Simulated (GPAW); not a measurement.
# 1T-SiO2 monolayer in an electric field

Aim: the dipole that a field along the normal induces in 1T-SiO2 monolayer.

Method: GPAW, PAW setups; layer in a repeated cell with vacuum, relaxation of atoms and in-plane cell, in the first sound run; inputs show where later runs differ, in GPAW 26.7.0.

## Step 1: Set-up

The cell holds 3 atoms: 2 O and 1 Si. Its edges and angles: a = 2.422 Å, b = 2.422 Å, c = 19.859 Å, α = 90.0°, β = 90.0°, γ = 120.0°. Vacuum lies along c.

## Step 2: Relaxing the atoms

The atoms are relaxed first, since the surface dipole, and with it the work function, follows the positions of the outer layers.

The input, run.py:

```python
import json
import numpy as np
from ase import Atoms
from ase.filters import FrechetCellFilter
from ase.optimize import BFGS
from gpaw import GPAW, PW

slab = Atoms(
    ['O', 'Si', 'O'],
    positions=[
        [1.21090, 0.69911, 9.00000],
        [0.00000, 0.00000, 9.92952],
        [-0.00000, 1.39823, 10.85904]],
    cell=[[2.4218, 0.0, 0.0], [-1.2109, 2.09734, 0.0], [0.0, 0.0, 19.859]],
    pbc=[True, True, True])

slab.calc = GPAW(mode=PW(600), xc='PBE', kpts={'size': (15, 15, 1), 'gamma': True},
                 occupations={'name': 'fermi-dirac', 'width': 0.05}, nbands='200%',
                 convergence={'density': 1e-05}, maxiter=200,
                 symmetry={'tolerance': 1e-3}, txt='slab.txt')
result = {}
# The in-plane cell is free; stress needs a cell that repeats along all three vectors
path = []
opt = BFGS(FrechetCellFilter(slab, mask=[1, 1, 0, 0, 0, 1]), maxstep=0.2)
opt.attach(lambda: path.append((slab.get_potential_energy(), slab.positions.tolist(), slab.get_forces().tolist())))
result['relaxed'] = bool(opt.run(fmax=0.02, steps=45))
result['path'] = path
result['cell'] = slab.cell.tolist()
print('in-plane lattice', slab.cell.cellpar().round(4)[[0, 1, 5]])
energy = slab.get_potential_energy()
fermi = slab.calc.get_fermi_level()
v = slab.calc.get_electrostatic_potential().mean((0, 1)) - fermi
n = slab.calc.get_pseudo_density().mean((0, 1))
L = slab.cell[2, 2]
z = np.arange(len(v)) * L / len(v)
low, high = slab.positions[:, 2].min(), slab.positions[:, 2].max()
below, above = np.interp([low - 6.8, high + 6.8], z, v)
slopes = [np.interp(x, z, np.gradient(v, z)) for x in (low - 6.8, high + 6.8)]
eps = np.array([[slab.calc.get_eigenvalues(k, s) for k in range(len(slab.calc.get_ibz_k_points()))]
                for s in range(slab.calc.get_number_of_spins())]) - fermi
top, bottom = eps[eps < 0].max(), eps[eps > 0].min()
dipole = slab.get_dipole_moment()[2]
print(f'energy {energy:.4f} eV, Fermi level {fermi:.4f} eV, dipole {dipole:.5f} e A')
print(f'potential 6.8 A off the faces, from the Fermi level: lower {below:.4f} eV, upper {above:.4f} eV')
print(f'slope of the potential there: lower {slopes[0]:.5f}, upper {slopes[1]:.5f} eV/A')
print(f'nearest levels on the mesh: {top:.4f} and {bottom:.4f} eV')
print('magnetic moment', round(slab.get_magnetic_moment(), 3))
result.update(energy=energy, fermi=fermi, dipole=dipole, below=below, above=above, slopes=slopes, edges=[top, bottom],
              z=z.tolist(), v=v.tolist(), n=n.tolist(), positions=slab.positions.tolist(),
              forces=slab.get_forces(apply_constraint=False).tolist(), moments=slab.get_magnetic_moments().tolist())
json.dump(result, open('result.json', 'w'))
```

The run is started by

```console
OMP_NUM_THREADS=1 OPENBLAS_NUM_THREADS=1 python run.py
```

Output:

```text
Step          Energy          fmax
BFGS:    0      -21.097643        5.448178
BFGS:    1      -21.981269        3.412766
BFGS:    2      -22.585749        1.297684
BFGS:    3      -22.772550        1.142790
BFGS:    4      -22.855332        0.776544
BFGS:    5      -22.885787        0.286855
BFGS:    6      -22.887418        0.046753
BFGS:    7      -22.885508        0.007235
in-plane lattice [  2.6833   2.6833 120.    ]
energy -22.8855 eV, Fermi level -2.6336 eV, dipole 0.00030 e A
potential 6.8 A off the faces, from the Fermi level: lower 5.6968 eV, upper 5.6948 eV
slope of the potential there: lower -0.00006, upper 0.00096 eV/A
nearest levels on the mesh: -3.3587 and 3.3998 eV
magnetic moment 0.0
```

Wall time 2.8 min (1 thread of Arm Neoverse V1, shared host); peak memory 0.31 GiB.

Numbers from this step:

```yaml
dipole_along_the_normal: 3.01e-4 e·Å
levels_nearest_the_fermi_level_on_the_mesh: -3.359, 3.400 eV from the Fermi level
```

Electrostatic potential energy of an electron (without an applied field's), less the Fermi level, planar mean against z:

z (Å), electrostatic potential energy of an electron (without an applied field's), less the Fermi level, planar mean (eV) and a bar from the least value:
```
        0        5.7 ##############################
        1        5.7 ##############################
        2        5.7 ##############################
        3        5.7 ##############################
        4        5.7 ##############################
        5        5.7 ##############################
        6        5.7 ##############################
        7        5.7 ##############################
        8        4.9 #############################
        9      -16.8 #######
       10      -23.0 
       11      -12.6 ###########
       12        5.2 ##############################
       13        5.7 ##############################
       14        5.7 ##############################
       15        5.7 ##############################
       16        5.7 ##############################
       17        5.7 ##############################
       18        5.7 ##############################
       19        5.7 ##############################
```

The pseudo valence density, planar mean by z:

```
z (Å)  pseudo valence density, planar mean (e/Å³)
    6                                      4.0e-5
    7                                     0.00147
    8                                      0.0672
    9                                        1.19
   10                                       0.389
   11                                        1.08
   12                                      0.0386
   13                                      8.8e-4
   14                                      2.4e-5
```

The relaxation lowered the energy of the cell by 1.79 eV (energies extrapolated to zero smearing; the optimiser's log prints free energies). The largest force left on a free atom is 0.0024 eV/Å.

## Step 3: The slab's potential

With the geometry fixed, the planar mean of the potential gives the vacuum level on each side.

This step: GPAW, PAW setups; slab in vacuum (GPAW 26.7.0).

Edit run.py of step 2 so:

```diff
@@ -3,4 +3,2 @@
 from ase import Atoms
-from ase.filters import FrechetCellFilter
-from ase.optimize import BFGS
 from gpaw import GPAW, PW
@@ -10,21 +8,14 @@
     positions=[
-        [1.21090, 0.69911, 9.00000],
-        [0.00000, 0.00000, 9.92952],
-        [-0.00000, 1.39823, 10.85904]],
-    cell=[[2.4218, 0.0, 0.0], [-1.2109, 2.09734, 0.0], [0.0, 0.0, 19.859]],
-    pbc=[True, True, True])
+        [1.34163, 0.77459, 9.00000],
+        [0.00000, 0.00000, 9.92810],
+        [0.00000, 1.54918, 10.85619]],
+    cell=[[2.68325, -0.0, 0.0], [-1.34163, 2.32377, 0.0], [0.0, 0.0, 19.8562]],
+    pbc=[True, True, False])
 
-slab.calc = GPAW(mode=PW(600), xc='PBE', kpts={'size': (15, 15, 1), 'gamma': True},
+slab.calc = GPAW(mode=PW(500), xc='PBE', kpts={'size': (15, 15, 1), 'gamma': True},
                  occupations={'name': 'fermi-dirac', 'width': 0.05}, nbands='200%',
                  convergence={'density': 1e-05}, maxiter=200,
+                 poissonsolver={'dipolelayer': 'xy'},
                  symmetry={'tolerance': 1e-3}, txt='slab.txt')
 result = {}
-# The in-plane cell is free; stress needs a cell that repeats along all three vectors
-path = []
-opt = BFGS(FrechetCellFilter(slab, mask=[1, 1, 0, 0, 0, 1]), maxstep=0.2)
-opt.attach(lambda: path.append((slab.get_potential_energy(), slab.positions.tolist(), slab.get_forces().tolist())))
-result['relaxed'] = bool(opt.run(fmax=0.02, steps=45))
-result['path'] = path
-result['cell'] = slab.cell.tolist()
-print('in-plane lattice', slab.cell.cellpar().round(4)[[0, 1, 5]])
 energy = slab.get_potential_energy()
```

Output:

```text
energy -22.1964 eV, Fermi level -4.2528 eV, dipole -0.00007 e A
potential 6.8 A off the faces, from the Fermi level: lower 7.3175 eV, upper 7.3192 eV
slope of the potential there: lower -0.00073, upper 0.00073 eV/A
nearest levels on the mesh: -1.7375 and 4.9925 eV
magnetic moment 0.0
```

The job ended after 18 s (1 thread; peak memory 0.18 GiB).

Numbers from this step:

```
dipole along the normal                    : -6.84e-5 e·Å
levels nearest the Fermi level on the mesh : -1.737, 4.992 eV from the Fermi level
upper work function                        : 7.319 eV
lower work function                        : 7.318 eV
upper ionisation energy                    : 9.057 eV
```

Electrostatic potential energy of an electron (without an applied field's), less the Fermi level, planar mean against z:

z (Å), electrostatic potential energy of an electron (without an applied field's), less the Fermi level, planar mean (eV) and a bar from the least value:
```
        0        7.3 ##############################
        1        7.3 ##############################
        2        7.3 ##############################
        3        7.3 ##############################
        4        7.3 ##############################
        5        7.3 ##############################
        6        7.3 ##############################
        7        7.3 ##############################
        8        6.5 #############################
        9      -15.2 ######
       10      -21.3 
       11      -10.9 ###########
       12        6.9 ##############################
       13        7.3 ##############################
       14        7.3 ##############################
       15        7.3 ##############################
       16        7.3 ##############################
       17        7.3 ##############################
       18        7.3 ##############################
       19        7.3 ##############################
```

Pseudo valence density, planar mean against z:

```
z (Å)  pseudo valence density, planar mean (e/Å³)
  6.0                                      4.4e-5
  6.5                                      2.5e-4
  7.0                                     0.00146
  7.5                                     0.00978
  8.0                                      0.0687
  8.5                                       0.453
  9.0                                        1.18
  9.5                                       0.707
 10.0                                       0.385
 10.5                                       0.910
 11.0                                        1.08
 11.5                                       0.272
 12.0                                      0.0388
 12.5                                     0.00540
 13.0                                      8.8e-4
 13.5                                      1.5e-4
 14.0                                      2.6e-5
```

The layer is gapped, so the Fermi level lies somewhere inside the gap, set by smearing and numerics, and these work functions are no property of the material; the band edges below the vacuum level are. The potential is flat to 7.3e-4 eV/Å where it is read, so the vacuum is wide enough.

## Step 4: Field on

A uniform field along the normal polarises the slab; the atoms stay fixed, so this is the electronic response alone.

Edit run.py of step 3 so:

```diff
@@ -4,2 +4,3 @@
 from gpaw import GPAW, PW
+from gpaw.external import ConstantElectricField
 
@@ -18,2 +19,3 @@
                  poissonsolver={'dipolelayer': 'xy'},
+                 external=ConstantElectricField(-0.2, [0, 0, 1]),
                  symmetry={'tolerance': 1e-3}, txt='slab.txt')
```

Output:

```text
energy -22.1983 eV, Fermi level -4.5281 eV, dipole -0.01892 e A
potential 6.8 A off the faces, from the Fermi level: lower 7.3193 eV, upper 7.8684 eV
slope of the potential there: lower -0.00073, upper 0.00073 eV/A
nearest levels on the mesh: -1.4626 and 5.2551 eV
magnetic moment 0.0
```

Run time: 62 s. Hardware: 1 thread; peak memory 0.33 GiB.

This step gave:

* dipole along the normal: -0.01892 e·Å
* levels nearest the Fermi level on the mesh: -1.463, 5.255 eV from the Fermi level
* potential below the slab, the applied field's own ramp left out: 7.319 eV from the Fermi level
* potential above the slab, the applied field's own ramp left out: 7.868 eV from the Fermi level

Electrostatic potential energy of an electron (without an applied field's), less the Fermi level, planar mean against z:

z (Å), electrostatic potential energy of an electron (without an applied field's), less the Fermi level, planar mean (eV) and a bar from the least value:
```
      0.0        7.6 ##############################
      0.5        7.3 #############################
      1.0        7.3 #############################
      1.5        7.3 #############################
      2.0        7.3 #############################
      2.5        7.3 #############################
      3.0        7.3 #############################
      3.5        7.3 #############################
      4.0        7.3 #############################
      4.5        7.3 #############################
      5.0        7.3 #############################
      5.5        7.3 #############################
      6.0        7.3 #############################
      6.5        7.3 #############################
      7.0        7.3 #############################
      7.5        7.2 #############################
      8.0        6.5 #############################
      8.5        1.9 ########################
      9.0      -15.1 ######
      9.5      -14.4 #######
     10.0      -21.1 
     10.5      -12.9 ########
     11.0      -10.5 ###########
     11.5        4.7 ###########################
     12.0        7.4 #############################
     12.5        7.8 ##############################
     13.0        7.8 ##############################
     13.5        7.9 ##############################
     14.0        7.9 ##############################
     14.5        7.9 ##############################
     15.0        7.9 ##############################
     15.5        7.9 ##############################
     16.0        7.9 ##############################
     16.5        7.9 ##############################
     17.0        7.9 ##############################
     17.5        7.9 ##############################
     18.0        7.9 ##############################
     18.5        7.9 ##############################
     19.0        7.9 ##############################
     19.5        7.8 ##############################
```

Force by atom:

```
atom  x (eV/Å)  y (eV/Å)  z (eV/Å)   size
  O1    -0.001     0.001     0.072  0.072
 Si2     0.000     0.000    -0.164  0.164
  O3     0.001    -0.001     0.096  0.096
```

The dipole is now -0.0189 e Å, against -6.8e-5 in the run without a field.

## Step 5: Field on

Edit run.py of step 4 so:

```diff
@@ -19,3 +19,3 @@
                  poissonsolver={'dipolelayer': 'xy'},
-                 external=ConstantElectricField(-0.2, [0, 0, 1]),
+                 external=ConstantElectricField(-0.1, [0, 0, 1]),
                  symmetry={'tolerance': 1e-3}, txt='slab.txt')
```

Output:

```text
energy -22.1969 eV, Fermi level -4.5267 eV, dipole -0.00946 e A
potential 6.8 A off the faces, from the Fermi level: lower 7.4550 eV, upper 7.7295 eV
slope of the potential there: lower -0.00073, upper 0.00073 eV/A
nearest levels on the mesh: -1.4637 and 5.2633 eV
magnetic moment 0.0
```

The job ended after 67 s (1 thread; peak memory 0.33 GiB).

Numbers from this step:

```
dipole along the normal                                         : -0.009459 e·Å
levels nearest the Fermi level on the mesh                      : -1.464, 5.263 eV from the Fermi level
potential below the slab, the applied field's own ramp left out : 7.455 eV from the Fermi level
potential above the slab, the applied field's own ramp left out : 7.730 eV from the Fermi level
```

Electrostatic potential energy of an electron (without an applied field's), less the Fermi level, planar mean against z:

```
z (Å)  electrostatic potential energy of an electron (without an applied field's), less the Fermi level, planar mean (eV)
    0                                                                                                                7.59
    1                                                                                                                7.46
    2                                                                                                                7.46
    3                                                                                                                7.45
    4                                                                                                                7.45
    5                                                                                                                7.45
    6                                                                                                                7.45
    7                                                                                                                7.43
    8                                                                                                                6.66
    9                                                                                                               -15.0
   10                                                                                                               -21.1
   11                                                                                                               -10.6
   12                                                                                                                7.25
   13                                                                                                                7.71
   14                                                                                                                7.72
   15                                                                                                                7.73
   16                                                                                                                7.73
   17                                                                                                                7.73
   18                                                                                                                7.73
   19                                                                                                                7.73
```

Force by atom:

```
atom  x (eV/Å)  y (eV/Å)  z (eV/Å)    size
  O1   -0.0015    0.0010    0.0306  0.0307
 Si2    0.0001    0.0000   -0.0819  0.0819
  O3    0.0014   -0.0010    0.0531  0.0531
```

The dipole is now -0.00946 e Å, against -6.8e-5 in the run without a field.

(Part 1 of 2 ends here.)

[Logs are printed without paths, hosts, clocks, repeated set-up lines and the standing remarks that a program may print on its own settings, such as how far it seeks lower states.]

[Hosts, paths, dates, database ids (printed as entryN), source tags and the programs' standing remarks are cut or masked in the printed files.]
